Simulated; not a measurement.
# Simulated STM of Al(110)-(1x2) missing row

Wanted: filled- and empty-state images of Al(110)-(1x2) missing row.

Method: plane-wave DFT, PBEsol, built-in PAW, in the first sound run; inputs show where later runs differ.

### Step 1. The structure

The cell holds 9 atoms: 9 Al. Cell: a = 8.100 Å, b = 2.864 Å, c = 22.728 Å, α = 90.0°, β = 90.0°, γ = 90.0°. Vacuum lies along c.

### Step 2. Relaxation

The structure is relaxed first, because levels and dipoles at a surface follow the positions of the outer atoms.

Contents of input.yaml:

```yaml
crystal:
  lattice:
    - [8.1, 0.0, 0.0]
    - [0.0, 2.8637824638, 0.0]
    - [0.0, 0.0, 22.7275649276]
  atoms:
    - { symbol: Al, position: [0.0, 0.0, 0.3739951916] }
    - { symbol: Al, position: [0.5, 0.0, 0.3739951916] }
    - { symbol: Al, position: [0.25, 0.5, 0.4369975958] }
    - { symbol: Al, position: [0.75, 0.5, 0.4369975958] }
    - { symbol: Al, position: [0.0, 0.0, 0.5] }
    - { symbol: Al, position: [0.5, 0.0, 0.5] }
    - { symbol: Al, position: [0.25, 0.5, 0.5630024042] }
    - { symbol: Al, position: [0.75, 0.5, 0.5630024042] }
    - { symbol: Al, position: [0.0, 0.0, 0.6260048084] }
kpoints:
  mp_grid: { grid: [4, 10, 1] }
hamiltonian:
  xc: pbesol
scf:
  occupations: { method: fermi_dirac, width: 0.1 }
  convergence: { dr2_threshold: 1.0e-08 }
efield:
  axis: 3
  dipole_correction: true
  ramp_position: 0.97
  ramp_width: 0.06
relax:
  f_tol: 0.015
  max_steps: 90
  constraints: [{ sites: [0, 1, 2, 3] }]
output:
  write_potential: true
  write_density: true
  volumetric_format: npy
```

On the command line:

```
$ dft run input.yaml --threads 2 --pin off --max-ram 3072MiB --backend cpu --events-out ev --progress --plain --runs-dir out
```

Numbers of over 12 decimals in the logs are rounded to 6 here.

The program printed:

```text
Engine: dft, aarch64-unknown-linux-gnu
Pseudopotentials: kind: paw
Pseudopotential: Al, paw, valence charge 3, recommended cutoff 420 eV (normal), Al.paw
Functional definition: PBEsol
  exchange = pbesol_x
  correlation = pbesol_c
Crystal: 9 atoms, lattice volume = 527.203 Å³
Basis set: ecut = 420 eV, 10381 PW (Γ), exchange–correlation on 120×40×320 points (8 copies of the dense FFT grid, shifted against one another)
Bands: 23, of which v1, the nominal top of the filled ones, is band 14 counted from 1 (13 counted from 0)
Symmetry: 4 space group operations
Space group: Pmm2 (ITA 25), of the structure as read, at distance tolerance 8.1e-5 Å
k-points: 18 of 40
Non-local potential: Al, projectors of the file, l = 0: 2, l = 1: 2, l = 2: 1
PAW form: soft (Blöchl's): semilocal exchange-correlation on the pseudo side does not see the compensation charge
PAW frozen core: Al, regenerated for the run's functional, and the local potential with it (the file was generated under x = pbe(κ = 0.804, μ = 0.219515), c = pbe(β = 0.066725))
PAW one-centre angular grid: Al, 110 points (default); XC on 64 Gauss nodes
Initial density: superposition of atomic densities (neutral atoms: chi_scale 0, normalization atom), corrected by the library's trained network
Initial wavefunctions: pseudopotential atomic-orbital guess
Functional: x = pbesol(κ = 0.804, μ = 0.123457), c = pbesol(β = 0.046)
SCF iter   1: F=—  HF=-4717.708964 eV  |F-HF|=—  |Δ(HF+E_count)|=         —  Δρ=1.31e-3  dr2=4.65e-2  ethr=1.77e-3  p=0.002 e·Å  D=8.33e-4 V/Å  ΔV_dip=-0.02 eV  dr2_dipole=5.42e-3  V_vac-E_F(+/−)=3.98/4.00 eV  ⟨swp⟩=10.5  Hψ=2906  notcnv=0
efield: sawtooth ramp at fractional position 0.9700 (set: `efield.ramp_position`, or a place that a band, a saddle search or an elastic batch's reference lends), width 0.0600; the density the first Hamiltonian is built on has a dipole p = 0.002 e·Å; the dipole correction subtracts the counter field D = 8.33e-4 V/Å, which shifts the + side's vacuum level by -0.02 eV against the − side's; the planar-averaged density in the ramp window peaks in size at 8.6e-6 e/Å³
preconditioner: auto → LDOS  [metal: Δε(μ)=0.090 eV  Ē_g=6.029 eV  σ=0.100 eV  W_gap=0.22  n_scr=44 (ndim 8)  ℏωp=8.4 eV  f_vac=0.562  D(μ)=2.89/eV (n_scr^D=16)  β→1.0]
SCF iter   2: F=—  HF=-4717.709692 eV  |F-HF|=—  |Δ(HF+E_count)|=   7.27e-4  Δρ=4.44e-4  dr2=7.12e-3  ethr=1.72e-4  p=0.013 e·Å  D=4.35e-3 V/Å  ΔV_dip=-0.10 eV  dr2_dipole=1.21e-4  V_vac-E_F(+/−)=3.95/4.05 eV  ⟨swp⟩=3.0  Hψ=843  notcnv=0  defer=6
SCF iter   3: F=—  HF=-4717.709091 eV  |F-HF|=—  |Δ(HF+E_count)|=   6.01e-4  Δρ=1.16e-4  dr2=4.14e-4  ethr=2.64e-5  p=0.014 e·Å  D=4.65e-3 V/Å  ΔV_dip=-0.11 eV  dr2_dipole=2.36e-7  V_vac-E_F(+/−)=3.96/4.07 eV  ⟨swp⟩=2.2  Hψ=544  notcnv=0  defer=6
SCF iter   4: F=—  HF=-4717.709084 eV  |F-HF|=—  |Δ(HF+E_count)|=   6.52e-6  Δρ=2.76e-5  dr2=1.61e-5  ethr=1.54e-6  p=0.013 e·Å  D=4.61e-3 V/Å  ΔV_dip=-0.10 eV  dr2_dipole=4.45e-6  V_vac-E_F(+/−)=3.96/4.06 eV  ⟨swp⟩=2.3  Hψ=600  notcnv=0  defer=6
SCF iter   5: F=—  HF=-4717.709162 eV  |F-HF|=—  |Δ(HF+E_count)|=   7.80e-5  Δρ=8.80e-6  dr2=2.36e-6  ethr=5.98e-8  p=0.014 e·Å  D=4.76e-3 V/Å  ΔV_dip=-0.11 eV  dr2_dipole=6.27e-7  V_vac-E_F(+/−)=3.96/4.07 eV  ⟨swp⟩=2.4  Hψ=649  notcnv=0  defer=6
SCF iter   6: F=—  HF=-4717.709151 eV  |F-HF|=—  |Δ(HF+E_count)|=   1.17e-5  Δρ=2.30e-6  dr2=5.78e-8  ethr=8.76e-9  p=0.014 e·Å  D=4.74e-3 V/Å  ΔV_dip=-0.11 eV  dr2_dipole=7.28e-10  V_vac-E_F(+/−)=3.96/4.07 eV  ⟨swp⟩=1.7  Hψ=512  notcnv=0  defer=6
SCF iter   7: F=-4717.709151 eV  HF=-4717.709151 eV  |F-HF|=1.10e-8  |Δ(HF+E_count)|=   8.18e-8  Δρ=5.90e-7  dr2=4.01e-9  ethr=3.70e-11  p=0.014 e·Å  D=4.75e-3 V/Å  ΔV_dip=-0.11 eV  dr2_dipole=2.92e-10  V_vac-E_F(+/−)=3.96/4.07 eV  ⟨swp⟩=10.5  Hψ=2906  notcnv=0
SCF 1 converged in 7 iterations: F = -4717.709151 eV  dr2 = 4.01e-9
  greatest PAW one-centre occupation: 0.491 electrons in one spin orbital (limit 2), on the Al atom at site 1 (counted from 0), in its partial waves of l = 0
relax step   1: F+E_penalty+E_count = -4717.70915060 eV  Δ(F+E_penalty+E_count) = +0.000e0 eV  max|allowed force component| = 3.328e-1 eV/Å  Δτ_max = 0.0000 Å  (7 SCF iters, accepted)
Initial density: handed on by an earlier stage of this run
Initial wavefunctions: those handed on with the density
iter 1 solved again at ethr=2.52e-4 eV; its pass at ethr=3.10e-3 eV (dr2=6.81e-2 eV) is discarded
SCF iter   1: F=—  HF=-4717.776575 eV  |F-HF|=—  |Δ(HF+E_count)|=         —  Δρ=1.94e-3  dr2=7.55e-2  ethr=2.52e-4  p=0.014 e·Å  D=4.75e-3 V/Å  ΔV_dip=-0.11 eV  dr2_dipole=3.88e-4  V_vac-E_F(+/−)=4.00/4.10 eV  ⟨swp⟩=1.8  Hψ=2239  notcnv=0  defer=5
efield: sawtooth ramp at fractional position 0.9700 (set: `efield.ramp_position`, or a place that a band, a saddle search or an elastic batch's reference lends), width 0.0600; the density the first Hamiltonian is built on has a dipole p = 0.014 e·Å; the dipole correction subtracts the counter field D = 4.75e-3 V/Å, which shifts the + side's vacuum level by -0.11 eV against the − side's; the planar-averaged density in the ramp window peaks in size at 9.7e-8 e/Å³
preconditioner: auto → LDOS  [metal: Δε(μ)=0.024 eV  Ē_g=6.104 eV  σ=0.100 eV  W_gap=0.06  n_scr=44 (ndim 8)  ℏωp=8.4 eV  f_vac=0.573  D(μ)=3.13/eV (n_scr^D=16)  β→1.0]
SCF iter   2: F=—  HF=-4717.764818 eV  |F-HF|=—  |Δ(HF+E_count)|=   1.18e-2  Δρ=7.23e-4  dr2=1.00e-2  ethr=2.52e-4  p=0.018 e·Å  D=6.11e-3 V/Å  ΔV_dip=-0.14 eV  dr2_dipole=8.70e-6  V_vac-E_F(+/−)=3.96/4.10 eV  ⟨swp⟩=2.6  Hψ=651  notcnv=0  defer=5
SCF iter   3: F=—  HF=-4717.763494 eV  |F-HF|=—  |Δ(HF+E_count)|=   1.32e-3  Δρ=1.46e-4  dr2=4.20e-4  ethr=3.72e-5  p=0.012 e·Å  D=4.17e-3 V/Å  ΔV_dip=-0.09 eV  dr2_dipole=1.44e-6  V_vac-E_F(+/−)=4.00/4.09 eV  ⟨swp⟩=2.2  Hψ=640  notcnv=0  defer=5
SCF iter   4: F=—  HF=-4717.763472 eV  |F-HF|=—  |Δ(HF+E_count)|=   2.21e-5  Δρ=2.98e-5  dr2=1.79e-5  ethr=1.56e-6  p=0.012 e·Å  D=4.18e-3 V/Å  ΔV_dip=-0.10 eV  dr2_dipole=2.60e-6  V_vac-E_F(+/−)=4.00/4.10 eV  ⟨swp⟩=2.2  Hψ=669  notcnv=0  defer=5
SCF iter   5: F=—  HF=-4717.763501 eV  |F-HF|=—  |Δ(HF+E_count)|=   2.88e-5  Δρ=9.42e-6  dr2=1.40e-6  ethr=6.64e-8  p=0.012 e·Å  D=4.04e-3 V/Å  ΔV_dip=-0.09 eV  dr2_dipole=2.30e-8  V_vac-E_F(+/−)=4.00/4.10 eV  ⟨swp⟩=2.4  Hψ=668  notcnv=0  defer=6
SCF iter   6: F=—  HF=-4717.763488 eV  |F-HF|=—  |Δ(HF+E_count)|=   1.28e-5  Δρ=2.04e-6  dr2=3.68e-8  ethr=5.17e-9  p=0.012 e·Å  D=4.00e-3 V/Å  ΔV_dip=-0.09 eV  dr2_dipole=8.78e-11  V_vac-E_F(+/−)=4.00/4.10 eV  ⟨swp⟩=2.3  Hψ=666  notcnv=0  defer=7
[...]
preconditioner: auto → LDOS  [metal: Δε(μ)=0.029 eV  Ē_g=6.074 eV  σ=0.100 eV  W_gap=0.07  n_scr=44 (ndim 8)  ℏωp=8.4 eV  f_vac=0.570  D(μ)=3.07/eV (n_scr^D=16)  β→1.0]
SCF iter   2: F=—  HF=-4717.767491 eV  |F-HF|=—  |Δ(HF+E_count)|=   6.12e-4  Δρ=1.81e-4  dr2=8.56e-4  ethr=1.51e-5  p=0.010 e·Å  D=3.59e-3 V/Å  ΔV_dip=-0.08 eV  dr2_dipole=6.87e-6  V_vac-E_F(+/−)=4.01/4.09 eV  ⟨swp⟩=2.6  Hψ=771  notcnv=0  defer=7
SCF iter   3: F=—  HF=-4717.767409 eV  |F-HF|=—  |Δ(HF+E_count)|=   8.23e-5  Δρ=3.25e-5  dr2=3.09e-5  ethr=3.17e-6  p=0.011 e·Å  D=3.89e-3 V/Å  ΔV_dip=-0.09 eV  dr2_dipole=7.79e-7  V_vac-E_F(+/−)=4.00/4.09 eV  ⟨swp⟩=2.6  Hψ=653  notcnv=0  defer=7
SCF iter   4: F=—  HF=-4717.767452 eV  |F-HF|=—  |Δ(HF+E_count)|=   4.28e-5  Δρ=6.76e-6  dr2=6.38e-7  ethr=1.14e-7  p=0.012 e·Å  D=3.95e-3 V/Å  ΔV_dip=-0.09 eV  dr2_dipole=3.24e-8  V_vac-E_F(+/−)=4.00/4.09 eV  ⟨swp⟩=2.2  Hψ=671  notcnv=0  defer=7
SCF iter   5: F=—  HF=-4717.767440 eV  |F-HF|=—  |Δ(HF+E_count)|=   1.21e-5  Δρ=1.93e-6  dr2=6.68e-8  ethr=2.36e-9  p=0.012 e·Å  D=3.96e-3 V/Å  ΔV_dip=-0.09 eV  dr2_dipole=1.19e-8  V_vac-E_F(+/−)=4.00/4.09 eV  ⟨swp⟩=2.4  Hψ=684  notcnv=0  defer=7
SCF iter   6: F=-4717.767440 eV  HF=-4717.767440 eV  |F-HF|=5.20e-9  |Δ(HF+E_count)|=   5.14e-8  Δρ=3.95e-7  dr2=2.63e-9  ethr=3.70e-11  p=0.012 e·Å  D=3.97e-3 V/Å  ΔV_dip=-0.09 eV  dr2_dipole=1.36e-10  V_vac-E_F(+/−)=3.99/4.09 eV  ⟨swp⟩=10.3  Hψ=2762  notcnv=0
SCF 3 converged in 6 iterations: F = -4717.767440 eV  dr2 = 2.63e-9
relax step   3: F+E_penalty+E_count = -4717.76743970 eV  Δ(F+E_penalty+E_count) = -3.952e-3 eV  max|allowed force component| = 1.575e-2 eV/Å  Δτ_max = 0.0291 Å  (6 SCF iters, accepted)
SCF iter   1: F=—  HF=-4717.767525 eV  |F-HF|=—  |Δ(HF+E_count)|=         —  Δρ=1.06e-4  dr2=2.25e-4  ethr=1.58e-5  p=0.012 e·Å  D=3.97e-3 V/Å  ΔV_dip=-0.09 eV  dr2_dipole=3.36e-6  V_vac-E_F(+/−)=3.99/4.09 eV  ⟨swp⟩=2.0  Hψ=1103  notcnv=0  defer=7
efield: sawtooth ramp at fractional position 0.9700 (set: `efield.ramp_position`, or a place that a band, a saddle search or an elastic batch's reference lends), width 0.0600; the density the first Hamiltonian is built on has a dipole p = 0.012 e·Å; the dipole correction subtracts the counter field D = 3.97e-3 V/Å, which shifts the + side's vacuum level by -0.09 eV against the − side's; the planar-averaged density in the ramp window peaks in size at 1.0e-7 e/Å³
preconditioner: auto → LDOS  [metal: Δε(μ)=0.041 eV  Ē_g=6.086 eV  σ=0.100 eV  W_gap=0.10  n_scr=44 (ndim 8)  ℏωp=8.4 eV  f_vac=0.571  D(μ)=3.06/eV (n_scr^D=16)  β→1.0]
SCF iter   2: F=—  HF=-4717.767484 eV  |F-HF|=—  |Δ(HF+E_count)|=   4.06e-5  Δρ=5.31e-5  dr2=6.58e-5  ethr=8.32e-7  p=0.012 e·Å  D=3.96e-3 V/Å  ΔV_dip=-0.09 eV  dr2_dipole=5.56e-7  V_vac-E_F(+/−)=3.99/4.08 eV  ⟨swp⟩=2.7  Hψ=856  notcnv=0  defer=7
SCF iter   3: F=—  HF=-4717.767525 eV  |F-HF|=—  |Δ(HF+E_count)|=   4.05e-5  Δρ=1.04e-5  dr2=2.05e-6  ethr=2.44e-7  p=0.011 e·Å  D=3.91e-3 V/Å  ΔV_dip=-0.09 eV  dr2_dipole=2.45e-9  V_vac-E_F(+/−)=3.99/4.08 eV  ⟨swp⟩=2.6  Hψ=642  notcnv=0  defer=7
SCF iter   4: F=—  HF=-4717.767512 eV  |F-HF|=—  |Δ(HF+E_count)|=   1.34e-5  Δρ=2.14e-6  dr2=4.87e-8  ethr=7.59e-9  p=0.011 e·Å  D=3.90e-3 V/Å  ΔV_dip=-0.09 eV  dr2_dipole=1.65e-10  V_vac-E_F(+/−)=3.99/4.08 eV  ⟨swp⟩=2.3  Hψ=694  notcnv=0  defer=7
SCF iter   5: F=-4717.767512 eV  HF=-4717.767512 eV  |F-HF|=1.80e-8  |Δ(HF+E_count)|=   1.04e-7  Δρ=5.57e-7  dr2=2.62e-9  ethr=3.70e-11  p=0.011 e·Å  D=3.89e-3 V/Å  ΔV_dip=-0.09 eV  dr2_dipole=1.74e-10  V_vac-E_F(+/−)=3.99/4.08 eV  ⟨swp⟩=9.9  Hψ=2723  notcnv=0
SCF 4 converged in 5 iterations: F = -4717.767512 eV  dr2 = 2.62e-9
relax step   4: F+E_penalty+E_count = -4717.76751168 eV  Δ(F+E_penalty+E_count) = -7.198e-5 eV  max|allowed force component| = 1.055e-2 eV/Å  Δτ_max = 0.0081 Å  (5 SCF iters, accepted)
NSCF: frozen V_eff on 18 k-points
the band table was solved once a step of the walk had ended and its energy, with any forces and stress, was formed, with the checks that follow a solve (3273 applications of the Hamiltonian). They found nothing against the state; the energy, forces and stress were not computed again (output.eigenvalues in the input reference)
WARN: The output density's exchange-correlation potential varies sharply where the density is thin. Do not read a vacuum level from v_tot or v_xc, or from such a field of the output density. On a cell that repeats whose density bears no net charge and no dipole along the vacuum's axis use v_es (v_loc + v_h of the components); under efield.dipole_correction with no amplitude use v_es + v_field, which holds any externa [...]
SCF converged after 5 iterations
Free energy (F): -4717.767512 eV
Harris-Foulkes:  -4717.767512 eV  (|F-HF|=1.80e-8)
Internal energy: -4717.664372 eV  (E = F + TS)
E sigma→0 (E₀):  -4717.715942 eV
Entropy (-TS):   -0.103140 eV (-11.460 meV/atom)
Fermi energy:    -0.604738 eV
Dipole field:    D = 0.003883 V/Å  (p = 0.011312 e·Å, saw-weighted, corrected)
Work function:   Φ+ = 3.9946 eV   Φ− = 4.0828 eV
Levels:          The Fermi level and band energies are counted from a zero that moves with the ramp; work functions are not
--- Per-component energies (eV) ---
  E_band       = -126.089385
  E_kinetic    = 191.909643
  E_local      = -5344.445793  (includes V_loc(G=0)·N_el)
  E_nonlocal   = 95.100515
  E_hartree    = 2607.345078
  E_xc         = -346.085969
  E_vxc        = -251.178984  (∫ρ·V_xc dr)
  E_paw        = -4091.937979  (= ΣΔE_a)
  E_vpaw       = -32.200982  (= ΣTr[D̂ρ^β])
  E_aug_tail   = -0.000022  (compensation charges beyond the density's cutoff)
  E_efield     = 0.000022  (sawtooth field / dipole correction)
  E_vefield    = 0.037127  (∫n·V_field dr)
  E_ewald      = 2170.277882
  E_core_change = 0.172251  (= ΣΔE_core)
  E_smearing   = -0.103140  (= −TS)
  E_closure    = -0.000000  (closes the sum)
  Σ components = -4717.767512   (vs F -4717.767512, Δ=0.00e0)
--- Forces (eV/Å), atoms counted from 1 ---
  atom   1  Al     0.00000000     0.00000000     0.14120652
  atom   2  Al     0.00000000     0.00000000     0.35592133
  atom   3  Al     0.20879466    -0.00000000    -0.25303151
  atom   4  Al    -0.20879466    -0.00000000    -0.25303151
  atom   5  Al     0.00000000    -0.00000000    -0.00618301
  atom   6  Al     0.00000000     0.00000000     0.00069496
  atom   7  Al    -0.00260873    -0.00000000     0.00193779
  atom   8  Al     0.00260873     0.00000000     0.00193779
  atom   9  Al     0.00000000     0.00000000     0.01054965
  max |Σ_I F_I| component: 2.02e-6 eV/Å
--- Band table (eV; the first three rows and the last of 18) ---
  k-point 0: bands = [... 10 lower, -2.8367, -1.6429, -1.2427, -0.8392, -0.1027, -0.0162, 0.7830, 1.7755, ... 5 higher]
  k-point 1: bands = [... 10 lower, -2.6715, -1.4806, -1.0741, -0.6735, 0.0585, 0.1513, 0.9474, 1.9099, ... 5 higher]
  k-point 2: bands = [... 10 lower, -2.1760, -1.0991, -0.5782, -0.1778, 0.1889, 0.5983, 0.6433, 1.3862, ... 5 higher]
  k-point 17: bands = [... 10 lower, -1.7538, -1.6808, -1.5817, -1.2747, -0.8825, -0.8466, -0.0062, 0.5361, ... 5 higher]
--- Relaxed structure (4 steps of the walk, 4 accepted, 0 SCFs on fresh bases) ---
  F+E_penalty+E_count = -4717.76751168 eV   max|allowed force component| = 1.055e-2 eV/Å
  atoms:
    - { symbol: Al, position: [0.0, 0.0, 0.373995] }
    - { symbol: Al, position: [0.500000, 0.0, 0.373995] }
    - { symbol: Al, position: [0.250000, 0.500000, 0.436998] }
    - { symbol: Al, position: [0.750000, 0.500000, 0.436998] }
    - { symbol: Al, position: [0.0, -1.1534879224944526e-18, 0.497382] }
    - { symbol: Al, position: [0.500000, 8.412992006841815e-19, 0.501910] }
    - { symbol: Al, position: [0.256219, 0.500000, 0.560582] }
    - { symbol: Al, position: [0.743781, 0.500000, 0.560582] }
    - { symbol: Al, position: [0.0, -3.7546853166243074e-18, 0.617482] }
```

Run time: 70 s. Hardware: 2 threads of Arm Neoverse N1, shared host; peak memory 0.62 GiB; 2 min of CPU time.

The steps of the relaxation:

```csv
step,energy less that of the first step (eV),largest force component (eV/Å)
1,0.0000,0.3328
2,-0.0543,0.1274
3,-0.0583,0.0158
4,-0.0584,0.0106
```

The run keeps the 4 symmetry operations that it works with, so distortions that break them were not tested.

The atoms that moved most (Å):

```csv
atom,dx,dy,dz,length
Al9,0.000,0.000,-0.194,0.194
Al8,-0.050,0.000,-0.055,0.075
Al7,0.050,0.000,-0.055,0.075
Al5,0.000,0.000,-0.060,0.060
Al6,0.000,0.000,0.043,0.043
```

Final coordinates:

```cif
data_structure
_symmetry_space_group_name_H-M 'P 1'
_symmetry_Int_Tables_number 1
_cell_length_a 8.1000
_cell_length_b 2.8638
_cell_length_c 22.7276
_cell_angle_alpha 90.000
_cell_angle_beta 90.000
_cell_angle_gamma 90.000
_cell_volume 527.20
loop_
_atom_site_label
_atom_site_type_symbol
_atom_site_fract_x
_atom_site_fract_y
_atom_site_fract_z
_atom_site_occupancy
Al1 Al 0.00000 0.00000 0.37400 1
Al2 Al 0.50000 0.00000 0.37400 1
Al3 Al 0.25000 0.50000 0.43700 1
Al4 Al 0.75000 0.50000 0.43700 1
Al5 Al 0.00000 0.00000 0.49738 1
Al6 Al 0.50000 0.00000 0.50191 1
Al7 Al 0.25622 0.50000 0.56058 1
Al8 Al 0.74378 0.50000 0.56058 1
Al9 Al 0.00000 0.00000 0.61748 1
```

Numbers from this step:

```
energy at zero smearing        : -4717.7159 eV
work function, upper face      : 3.995 eV
work function, lower face      : 4.083 eV
dipole along the normal        : 0.01131 e·Å
step between the vacuum levels : -0.08824 eV
```

The relaxation took 4 steps and lowered the energy by 0.058 eV; the largest force on the free atoms ends at 0.011 eV/Å.

The work function of the upper face is 3.99 eV.

(Continued in part 2 of 3.)

[Logs are printed without paths, hosts, clocks, repeated set-up lines and the standing remarks that a program may print on its own settings, such as how far it seeks lower states.]

[Hosts, paths, dates, database ids (printed as entryN), source tags and the programs' standing remarks are cut or masked in the printed files.]
